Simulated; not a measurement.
# 4-layer 1T-CdBrI (AA) in a perpendicular field, part 2 of 4

Wanted: the out-of-plane response of the 4-layer 1T-CdBrI (AA). A positive field points along +c.

Plane-wave DFT, PBE-D3(BJ), built-in PAW.

So far. Step 2 (Relaxing the slab): The lattice constant a goes from 4.200 to 4.133 Å.

## (3) Atoms held, field 0, start network

A sawtooth potential applies the field, turning back in the middle of the vacuum. With the dipole correction the typed value is the field outside the slab. The induced dipole is small, so the SCF threshold is tight.

The cell differs from the one that the last finished run ended in (c 68.589 → 40.923 Å).

input.yaml

```yaml
crystal:
  lattice:
    - [4.1332157549, 0.0, 0.0]
    - [-2.0666078774, 3.5794698431, 0.0]
    - [0.0, 0.0, 40.9229073516]
  atoms:
    - { symbol: I, position: [0.6666666667, 0.3333333333, 0.2199257233] }
    - { symbol: Cd, position: [0.0, 0.0, 0.2634018537] }
    - { symbol: Br, position: [0.3333333333, 0.6666666667, 0.3005509327] }
    - { symbol: I, position: [0.6666666667, 0.3333333333, 0.3798503599] }
    - { symbol: Cd, position: [0.0, 0.0, 0.4231739982] }
    - { symbol: Br, position: [0.3333333333, 0.6666666667, 0.460296239] }
    - { symbol: I, position: [0.6666666667, 0.3333333333, 0.5395554017] }
    - { symbol: Cd, position: [0.0, 0.0, 0.5828735055] }
    - { symbol: Br, position: [0.3333333333, 0.6666666667, 0.6199999471] }
    - { symbol: I, position: [0.6666666667, 0.3333333333, 0.6993707296] }
    - { symbol: Cd, position: [0.0, 0.0, 0.7427209117] }
    - { symbol: Br, position: [0.3333333333, 0.6666666667, 0.7800742767] }
kpoints:
  mp_grid: { grid: [12, 12, 1] }
  band_path:
    path: [[0, 0, 0], [0.5, 0, 0], [0.33333333, 0.33333333, 0], [0, 0, 0]]
    npoints: 16
hamiltonian:
  xc: pbe
  dispersion: d3bj
scf:
  occupations: { method: fermi_dirac, width: 0.05 }
  convergence: { dr2_threshold: 1.0e-10 }
efield:
  axis: 3
  dipole_correction: true
  ramp_position: 0.97
  ramp_width: 0.06
  amplitude: 0
output:
  dos: { projected: true, e_range: [-6, 5] }
  bader: true
  write_potential: true
  write_density: true
  volumetric_format: npy
  elf: true
```

Launch:

```sh
$ dft run input.yaml --threads 4 --pin off --max-ram 12288MiB --backend cpu --events-out ev --progress --plain --runs-dir out
```

Numbers of over 12 decimals in the logs are rounded to 6 here.

The program printed:

```text
[...]
Crystal: 12 atoms, lattice volume = 605.443 Å³
Basis set: ecut = 420 eV, 11633 PW (Γ)
Bands: 106, of which v1, the nominal top of the filled ones, is band 88 counted from 1 (87 counted from 0)
Symmetry: 6 space group operations
[...]
k-points: 19 of 144 (time reversal used)
[...]
SCF iter   1: F=—  HF=-74214.114020 eV  |F-HF|=—  |Δ(HF+E_count)|=         —  Δρ=6.91e-4  dr2=2.08e-2  ethr=1.77e-3  p=-0.011 e·Å  D=-3.43e-3 V/Å  ΔV_dip=0.14 eV  dr2_dipole=1.70e-2  V_vac-E_F(+/−)=5.28/5.14 eV  ⟨swp⟩=11.5  Hψ=10302  notcnv=0  defer=98
efield: sawtooth ramp at fractional position 0.9700 (set: `efield.ramp_position`, or a place that a band, a saddle search or an elastic batch's reference lends), width 0.0600; the density the first Hamiltonian is built on has a dipole p = -0.011 e·Å; the dipole correction subtracts the counter field D = -3.43e-3 V/Å, which shifts the + side's vacuum level by +0.14 eV against the − side's; the planar-averaged density in the ramp window peaks in size at 1.5e-5 e/Å³
[...]
SCF iter   2: F=—  HF=-74214.109874 eV  |F-HF|=—  |Δ(HF+E_count)|=   4.15e-3  Δρ=5.15e-4  dr2=3.67e-3  ethr=1.18e-5  p=-0.077 e·Å  D=-2.29e-2 V/Å  ΔV_dip=0.94 eV  dr2_dipole=1.51e-4  V_vac-E_F(+/−)=5.60/4.66 eV  ⟨swp⟩=2.6  Hψ=3491  notcnv=0  defer=221
[...]
SCF iter  11: F=-74214.109541 eV  HF=-74214.109541 eV  |F-HF|=2.62e-10  |Δ(HF+E_count)|=  1.46e-11  Δρ=5.93e-8  dr2=4.36e-11  ethr=1.00e-12  p=-0.094 e·Å  D=-2.81e-2 V/Å  ΔV_dip=1.15 eV  dr2_dipole=3.77e-13  V_vac-E_F(+/−)=5.64/4.49 eV  ⟨swp⟩=15.8  Hψ=9924  notcnv=0
SCF 1 converged in 11 iterations: F = -74214.109541 eV  dr2 = 4.36e-11
[...]
NSCF: frozen V_eff on 49 k-points
efield: sawtooth ramp at fractional position 0.9700 (kept from the solve that this one continues, or follows in the run), width 0.0600; the density the first Hamiltonian is built on has a dipole p = -0.094 e·Å; the dipole correction subtracts the counter field D = -2.81e-2 V/Å, which shifts the + side's vacuum level by +1.15 eV against the − side's; the planar-averaged density in the ramp window peaks in size at 5.2e-6 e/Å³
[...]
SCF converged after 11 iterations
Free energy (F): -74214.109541 eV
[...]
Internal energy: -74214.109541 eV  (E = F + TS)
E sigma→0 (E₀):  -74214.109541 eV
Fermi energy:    2.600979 eV
Dipole field:    D = -0.028137 V/Å  (p = -0.094142 e·Å, saw-weighted, corrected)
Work function:   Φ+ = 5.6450 eV   Φ− = 4.4935 eV
Levels:          The Fermi level and band energies are counted from a zero that moves with the ramp; work functions are not
[...]
--- Band table (eV; the first three rows and the last of 19) ---
  k-point 0: bands = [... 84 lower, 1.4509, 1.4509, 1.7393, 1.7393, 3.3878, 3.8729, 4.2736, 4.7207, ... 14 higher]
  k-point 1: bands = [... 84 lower, 1.1952, 1.4114, 1.4822, 1.7007, 3.6358, 4.0783, 4.4269, 4.8210, ... 14 higher]
  k-point 2: bands = [... 84 lower, 1.0328, 1.0839, 1.3134, 1.6058, 4.0616, 4.4008, 4.6886, 4.9985, ... 14 higher]
  k-point 18: bands = [... 84 lower, 0.4242, 0.7324, 0.8098, 1.1016, 4.0641, 4.4086, 4.7099, 5.0694, ... 14 higher]
--- Bader charges: 12 sites ---
  site symbol  charge [e]  shift [e]
     0      I     -0.3921     0.0001
     1     Cd      0.8903     0.0003
     2     Br     -0.5050     0.0003
     3      I     -0.3832     0.0001
     4     Cd      0.8883     0.0003
     5     Br     -0.5051     0.0003
     6      I     -0.3832     0.0001
     7     Cd      0.8883     0.0003
     8     Br     -0.5050     0.0003
     9      I     -0.3830     0.0001
    10     Cd      0.8911     0.0003
    11     Br     -0.5014     0.0002
  estimated error of the sums over rays = 3.6e-4 e
```

The job ended after 1.7 min (4 threads of Arm Neoverse V2, shared host; peak memory 2.9 GiB; 6.8 min of CPU time).

Numbers from this step:

- dipole along the normal: -0.09414 e·Å
- gap along the path: 1.648 eV
- smallest direct gap along the path: 1.648 eV
- step between the vacuum levels: 1.151 eV
- ionisation energy, upper face: 6.507 eV
- electron affinity, upper face: 4.858 eV
- ionisation energy, lower face: 5.355 eV
- gap, the smaller of path and mesh: 1.648 eV

Running mean over a fixed 2.7 Å (it still follows the layers) of the planar mean; the ramp of the sawtooth is left out. Electron's electrostatic potential energy less the Fermi level against z:

```tsv
z (Å)	electron's electrostatic potential energy less the Fermi level (eV)
4	4.49
5	4.49
6	4.44
7	3.57
8	1.18
9	-1.46
10	-3.20
11	-4.47
12	-4.04
13	-1.12
14	1.30
15	0.128
16	-2.36
17	-3.31
18	-4.71
19	-2.33
20	0.442
21	1.58
22	-0.744
23	-2.63
24	-3.80
25	-3.70
26	-0.751
27	1.77
28	0.880
29	-1.63
30	-2.62
31	-4.07
32	-1.93
33	1.43
34	5.18
35	5.63
36	5.64
37	5.64
```

The density of states has structure finer than the step of the table below, so its rows give means over 0.2 eV, whole bins alone (the curve runs from -6 to 2.77 eV). Peaks (eV: height): -3.74: 17.9, -3.52: 18.6, -2.64: 22.5, -2.55: 17.8, -2.50: 17.8, -2.22: 25.2, -1.92: 19.4.

Density of states against energy, zero at the Fermi level of the run, which the smearing sets inside the gap; means over each step:

```tsv
energy (eV)	density of states (states/eV a cell)
-5.8	0.468
-5.6	5.68
-5.4	7.49
-5.2	5.04
-5.0	6.12
-4.8	9.02
-4.6	7.11
-4.4	7.84
-4.2	6.25
-4.0	8.04
-3.8	10.9
-3.6	12.5
-3.4	13.8
-3.2	13.0
-3.0	14.0
-2.8	12.4
-2.6	16.0
-2.4	11.6
-2.2	15.8
-2.0	14.4
-1.8	12.8
-1.6	12.2
-1.4	8.35
-1.2	3.70
-1.0	1.53
-0.8	0.184
-0.6	0
-0.4	0
-0.2	0
0.0	0
0.2	0
0.4	0
0.6	0
0.8	0.0446
1.0	1.08
1.2	2.02
1.4	5.76
1.6	6.35
1.8	7.07
2.0	6.18
2.2	5.31
2.4	5.11
2.6	0.478
```

Projected DOS per atom over height of the atomic layer and energy from the Fermi level. Layers: I Cd Br I Cd Br I Cd Br I Cd Br from below.

Values in states/eV, 22 rows by 12 columns, each cell a mean:
```
0.00 0.00 0.00 0.00 0.00 0.00 0.02 0.06 0.03 0.30 0.74 0.25
0.00 0.01 0.00 0.05 0.15 0.06 0.52 1.31 0.44 0.58 1.54 0.49
0.14 0.37 0.14 0.65 1.66 0.54 0.41 1.12 0.35 0.13 0.39 0.12
0.69 1.82 0.58 0.28 0.80 0.24 0.06 0.18 0.06 0.01 0.02 0.01
0.18 0.51 0.15 0.02 0.07 0.02 0.00 0.01 0.00 0.00 0.00 0.00
0.00 0.00 0.00 0.00 0.00 0.00 0.00 0.00 0.00 0.00 0.00 0.00
0.00 0.00 0.00 0.00 0.00 0.00 0.00 0.00 0.00 0.00 0.00 0.00
0.00 0.00 0.00 0.00 0.00 0.00 0.00 0.00 0.00 0.00 0.00 0.00
0.00 0.00 0.00 0.00 0.00 0.00 0.00 0.00 0.00 0.00 0.00 0.00
0.00 0.00 0.00 0.00 0.00 0.00 0.13 0.00 0.01 1.25 0.03 0.09
0.01 0.00 0.00 0.51 0.01 0.08 2.23 0.07 0.64 3.78 0.15 1.21
1.26 0.03 0.21 2.69 0.10 0.92 3.49 0.14 1.27 2.03 0.10 1.37
2.52 0.10 0.99 3.19 0.13 1.17 1.41 0.08 1.03 0.73 0.05 1.97
3.17 0.14 1.35 1.11 0.07 1.30 0.94 0.06 1.95 1.34 0.06 3.01
1.09 0.05 1.52 1.00 0.06 2.10 1.27 0.07 2.80 1.02 0.05 1.89
1.16 0.06 2.36 1.30 0.07 2.71 1.01 0.06 1.78 0.86 0.05 1.25
1.29 0.06 2.50 0.88 0.05 1.55 0.81 0.05 1.30 0.96 0.03 0.94
0.67 0.04 1.29 0.93 0.05 1.31 0.86 0.05 0.86 0.27 0.11 0.26
0.92 0.04 1.18 0.60 0.05 0.54 0.34 0.23 0.42 1.13 1.31 1.51
0.28 0.06 0.27 0.53 0.49 0.74 1.07 1.34 1.62 0.19 0.20 0.21
0.87 1.03 1.39 0.83 1.06 1.24 0.03 0.01 0.01 0.00 0.00 0.00
0.35 0.53 0.62 0.01 0.01 0.01 0.00 0.00 0.00 0.00 0.00 0.00
```
Columns: height of the atomic layer (Å) from 9 to 31.9 (not evenly spaced); rows upwards: energy from the Fermi level (eV) from -5.96 to 2.77.

Electronic bands along the path, in eV, zero at the Fermi level of the run, which the smearing sets inside the gap:

```tsv
point	band 85	band 86	band 87	band 88	band 89	band 90	band 91	band 92
Γ	-1.15	-1.15	-0.86	-0.86	0.79	1.27	1.67	2.12
halfway	-1.68	-1.57	-1.40	-1.11	1.52	1.84	2.13	2.47
M	-1.87	-1.61	-1.59	-1.28	0.94	1.25	1.53	1.83
halfway	-1.97	-1.90	-1.65	-1.53	1.33	1.61	1.89	2.18
K	-2.18	-1.87	-1.79	-1.50	1.46	1.81	2.11	2.47
halfway	-1.84	-1.76	-1.48	-1.40	1.69	1.95	2.24	2.54
Γ	-1.15	-1.15	-0.86	-0.86	0.79	1.27	1.67	2.12
```

Valence density in the ca plane at fractional y = 0.000, with atoms of Cd within 0.2 Å of it. It is the smooth field of the valence electrons, not physical close to the nuclei.

Ten steps, logarithmic in the rise over the least value, from '0' (0 e/Å³) to '9' (21 e/Å³), each cell a mean:
```
00000000000000000000013799731000000000013799
00000000000000000000012466420000000000012466
00000000000000000000111122110000000000111122
00000000000000000011111111111100000011111111
00000000000000000011211000011110000011211000
00000000000000000112211000011110000012211000
00000000000000000011111000011110000011111000
00000000000000000001111111111100000001111111
00000000000000000000011344310000000000011344
00000000000000000000012688621000000000012688
00000000000000000000013799731000000000013799
```
Columns run along c (16.0 Å, from fractional 0.05 to 0.44 of the cell), rows up along a (4.1 Å). Atoms in or near the plane, at fractional coordinates: Cd at (0.26, 0.00), Cd at (0.42, 0.00).

Electrostatic potential energy in the ca plane at fractional y = 0.000, with atoms of Cd within 0.2 Å of it. With pseudopotentials it is smooth inside the atoms' cores, unlike the true potential.

Ten even steps from '0' (-23 eV) to '9' (8 eV), each cell a mean:
```
99999999999999999999983000037999999999974000
99999999999999999999986200268999999999986200
99999999999999999999888655688999999999888655
99999999999999999988888888888899999988888888
99999999999999999987788999988889999987788999
99999999999999999987778999988889999987778999
99999999999999999987788888888899999988788888
99999999999999999998888777788999999998888877
99999999999999999999987422478999999999987422
99999999999999999999985100048999999999985100
99999999999999999999973000037899999999973000
```
Columns run along c (16.0 Å, from fractional 0.05 to 0.44 of the cell; values clipped at the 3rd and 97th percentile), rows up along a (4.1 Å). Atoms in or near the plane, at fractional coordinates: Cd at (0.26, 0.00), Cd at (0.42, 0.00).

ELF in the ca plane at fractional y = 0.000, with atoms of Cd within 0.2 Å of it. It is the smooth field of the valence electrons, not physical close to the nuclei.

Values, 6 rows by 16 columns, each cell a mean:
```
0.00 0.00 0.00 0.00 0.00 0.01 0.05 0.12 0.39 0.49 0.11 0.02 0.02 0.09 0.18 0.56
0.00 0.00 0.00 0.00 0.01 0.11 0.43 0.49 0.20 0.17 0.35 0.19 0.12 0.50 0.35 0.18
0.00 0.00 0.00 0.00 0.02 0.30 0.71 0.72 0.33 0.23 0.70 0.41 0.24 0.73 0.63 0.13
0.00 0.00 0.00 0.00 0.02 0.26 0.68 0.70 0.30 0.20 0.65 0.38 0.22 0.71 0.59 0.13
0.00 0.00 0.00 0.00 0.00 0.06 0.28 0.35 0.21 0.23 0.22 0.12 0.08 0.36 0.25 0.26
0.00 0.00 0.00 0.00 0.00 0.00 0.03 0.10 0.46 0.58 0.11 0.01 0.01 0.05 0.19 0.67
```
Columns run along c (16.0 Å, from fractional 0.05 to 0.44 of the cell), rows up along a (4.1 Å). Atoms in or near the plane, at fractional coordinates: Cd at (0.26, 0.00), Cd at (0.42, 0.00).

The gap is 1.65 eV, with the valence edge 6.51 eV and the conduction edge 4.86 eV under the upper vacuum level. Spin-orbit coupling, left out in this run, matters for the bands of elements this heavy.

## (4) Single point, field 0.05 V/Å

input.yaml, as its differences from that of step 3:

```diff
@@ -34,6 +34,4 @@
   ramp_width: 0.06
-  amplitude: 0
+  amplitude: 0.05
 output:
-  dos: { projected: true, e_range: [-6, 5] }
-  bader: true
   write_potential: true
@@ -41,2 +39 @@
   volumetric_format: npy
-  elf: true
```

The program printed:

```text
[...]
Crystal: 12 atoms, lattice volume = 605.443 Å³
Basis set: ecut = 420 eV, 11633 PW (Γ)
Bands: 106, of which v1, the nominal top of the filled ones, is band 88 counted from 1 (87 counted from 0)
Symmetry: 6 space group operations
[...]
k-points: 19 of 144 (time reversal used)
[...]
k-point 0: bands = [... 84 lower, 1.4760, 1.4760, 1.8409, 1.8409, 3.2983, 3.8581, 4.2991, 4.7967, ... 14 higher]
  k-point 1: bands = [... 84 lower, 1.2197, 1.4367, 1.5826, 1.8025, 3.5400, 4.0561, 4.4571, 4.9051, ... 14 higher]
  k-point 2: bands = [... 84 lower, 0.9825, 1.1663, 1.3394, 1.7080, 3.9519, 4.3631, 4.7245, 5.1025, ... 14 higher]
  k-point 18: bands = [... 84 lower, 0.4513, 0.7529, 0.9051, 1.1895, 3.9601, 4.3693, 4.7382, 5.1652, ... 14 higher]
[key lines of the parts left out:]
SCF converged after 13 iterations
Free energy (F): -74214.106885 eV
Fermi energy:    2.604187 eV
Dipole field:    D = -0.003607 V/Å  (p = -0.012068 e·Å, saw-weighted, corrected)
```

The job ended after 93 s (4 threads; peak memory 2.5 GiB).

The dipole is -0.0121 e·Å, 0.0821 e·Å from its value without field, and the gap 1.457 eV.

## (5) Atoms held, field -0.05 V/Å

input.yaml, as its differences from that of step 4:

```diff
@@ -34,3 +34,3 @@
   ramp_width: 0.06
-  amplitude: 0.05
+  amplitude: -0.05
 output:
```

The program printed:

```text
[...]
Crystal: 12 atoms, lattice volume = 605.443 Å³
Basis set: ecut = 420 eV, 11633 PW (Γ)
Bands: 106, of which v1, the nominal top of the filled ones, is band 88 counted from 1 (87 counted from 0)
Symmetry: 6 space group operations
[...]
k-points: 19 of 144 (time reversal used)
[...]
k-point 0: bands = [... 84 lower, 1.4256, 1.4256, 1.6375, 1.6375, 3.4680, 3.8781, 4.2548, 4.6559, ... 14 higher]
  k-point 1: bands = [... 84 lower, 1.1818, 1.3817, 1.3858, 1.5988, 3.7234, 4.0906, 4.4030, 4.7477, ... 14 higher]
  k-point 2: bands = [... 84 lower, 1.0076, 1.0833, 1.2873, 1.5037, 4.1672, 4.4354, 4.6537, 4.8999, ... 14 higher]
  k-point 18: bands = [... 84 lower, 0.4577, 0.7184, 0.7218, 1.0210, 4.1606, 4.4433, 4.6864, 4.9801, ... 14 higher]
[key lines of the parts left out:]
SCF converged after 13 iterations
Free energy (F): -74214.116299 eV
Fermi energy:    2.592700 eV
Dipole field:    D = -0.052652 V/Å  (p = -0.176167 e·Å, saw-weighted, corrected)
```

The job ended after 93 s (4 threads; peak memory 2.5 GiB).

The dipole is -0.176 e·Å, -0.0820 e·Å from its value without field, and the gap 1.830 eV.

## (6) Single point, field 0.1 V/Å

input.yaml, as its differences from that of step 5:

```diff
@@ -34,3 +34,3 @@
   ramp_width: 0.06
-  amplitude: -0.05
+  amplitude: 0.1
 output:
```

The program printed:

```text
[...]
Crystal: 12 atoms, lattice volume = 605.443 Å³
Basis set: ecut = 420 eV, 11633 PW (Γ)
Bands: 106, of which v1, the nominal top of the filled ones, is band 88 counted from 1 (87 counted from 0)
Symmetry: 6 space group operations
[...]
k-points: 19 of 144 (time reversal used)
[...]
k-point 0: bands = [... 84 lower, 1.5009, 1.5009, 1.9421, 1.9421, 3.2026, 3.8359, 4.3290, 4.8805, ... 14 higher]
  k-point 1: bands = [... 84 lower, 1.2445, 1.4619, 1.6830, 1.9039, 3.4390, 4.0276, 4.4905, 4.9963, ... 14 higher]
  k-point 2: bands = [... 84 lower, 0.9794, 1.2525, 1.3652, 1.8100, 3.8398, 4.3242, 4.7602, 5.2091, ... 14 higher]
  k-point 18: bands = [... 84 lower, 0.4828, 0.7767, 1.0049, 1.2817, 3.8518, 4.3281, 4.7687, 5.2647, ... 14 higher]
[key lines of the parts left out:]
SCF converged after 13 iterations
Free energy (F): -74214.108335 eV
Fermi energy:    2.603867 eV
Dipole field:    D = 0.020939 V/Å  (p = 0.070059 e·Å, saw-weighted, corrected)
```

Wall time 93 s (4 threads); peak memory 2.5 GiB.

The dipole is 0.0701 e·Å, 0.164 e·Å from its value without field, and the gap 1.260 eV.

## (7) Atoms held, field 0.2 V/Å

input.yaml, as its differences from that of step 6:

```diff
@@ -34,3 +34,3 @@
   ramp_width: 0.06
-  amplitude: 0.1
+  amplitude: 0.2
 output:
```

The program printed:

```text
[...]
Crystal: 12 atoms, lattice volume = 605.443 Å³
Basis set: ecut = 420 eV, 11633 PW (Γ)
Bands: 106, of which v1, the nominal top of the filled ones, is band 88 counted from 1 (87 counted from 0)
Symmetry: 6 space group operations
[...]
k-points: 19 of 144 (time reversal used)
[...]
k-point 0: bands = [... 84 lower, 1.5499, 1.5499, 2.1429, 2.1429, 2.9994, 3.7773, 4.3954, 5.0534, ... 14 higher]
  k-point 1: bands = [... 84 lower, 1.2985, 1.5114, 1.8825, 2.1052, 3.2274, 3.9605, 4.5607, 5.1912, ... 14 higher]
  k-point 2: bands = [... 84 lower, 1.1872, 1.4163, 1.4315, 2.0127, 3.6124, 4.2447, 4.8308, 5.4250, ... 14 higher]
  k-point 18: bands = [... 84 lower, 0.5525, 0.8284, 1.2119, 1.4729, 3.6282, 4.2434, 4.8313, 5.4688, ... 14 higher]
[key lines of the parts left out:]
SCF converged after 13 iterations
Free energy (F): -74214.123562 eV
Fermi energy:    2.596617 eV
Dipole field:    D = 0.070104 V/Å  (p = 0.234561 e·Å, saw-weighted, corrected)
```

Wall time 95 s (4 threads); peak memory 2.5 GiB; 6.2 min of CPU time.

The dipole is 0.235 e·Å, 0.329 e·Å from its value without field, and the gap 0.857 eV.

## (8) Single point, field 0.3 V/Å

input.yaml, as its differences from that of step 7:

```diff
@@ -34,4 +34,6 @@
   ramp_width: 0.06
-  amplitude: 0.2
+  amplitude: 0.3
 output:
+  dos: { projected: true, e_range: [-6, 5] }
+  bader: true
   write_potential: true
@@ -39 +41,2 @@
   volumetric_format: npy
+  elf: true
```

The program printed:

```text
[...]
Crystal: 12 atoms, lattice volume = 605.443 Å³
Basis set: ecut = 420 eV, 11633 PW (Γ)
Bands: 106, of which v1, the nominal top of the filled ones, is band 88 counted from 1 (87 counted from 0)
Symmetry: 6 space group operations
[...]
k-points: 19 of 144 (time reversal used)
[...]
0      I     -0.4089     0.0001
     1     Cd      0.8911     0.0003
     2     Br     -0.4953     0.0003
     3      I     -0.3941     0.0001
     4     Cd      0.8895     0.0003
     5     Br     -0.4954     0.0003
     6      I     -0.3940     0.0001
     7     Cd      0.8895     0.0003
     8     Br     -0.4953     0.0003
     9      I     -0.3937     0.0001
    10     Cd      0.8930     0.0003
    11     Br     -0.4863     0.0002
  estimated error of the sums over rays = 3.8e-4 e
[key lines of the parts left out:]
SCF converged after 13 iterations
Free energy (F): -74214.155307 eV
Fermi energy:    2.583910 eV
Dipole field:    D = 0.119984 V/Å  (p = 0.401454 e·Å, saw-weighted, corrected)
```

Run time: 1.8 min. Hardware: 4 threads; peak memory 2.9 GiB; 7.3 min of CPU time.

The dipole is 0.401 e·Å, 0.496 e·Å from its value without field, and the gap 0.469 eV.

(Part 2 of 4 ends here.)

[Logs are printed without paths, hosts, clocks, repeated set-up lines and the standing remarks that a program may print on its own settings, such as how far it seeks lower states.]

[Hosts, paths, dates, database ids (printed as entryN), source tags and the programs' standing remarks are cut or masked in the printed files.]

[Maps of the electrostatic potential energy from the program leave out the sawtooth potential of an applied field or a dipole correction, so their vacuum need not be flat; planar profiles and work functions include it.]

[The density of states shown here was stored with 400 of the rows of the run's finer table, so its peaks can read low, often by over a quarter, or be missed, and its means over a window can be off by a tenth or more.]
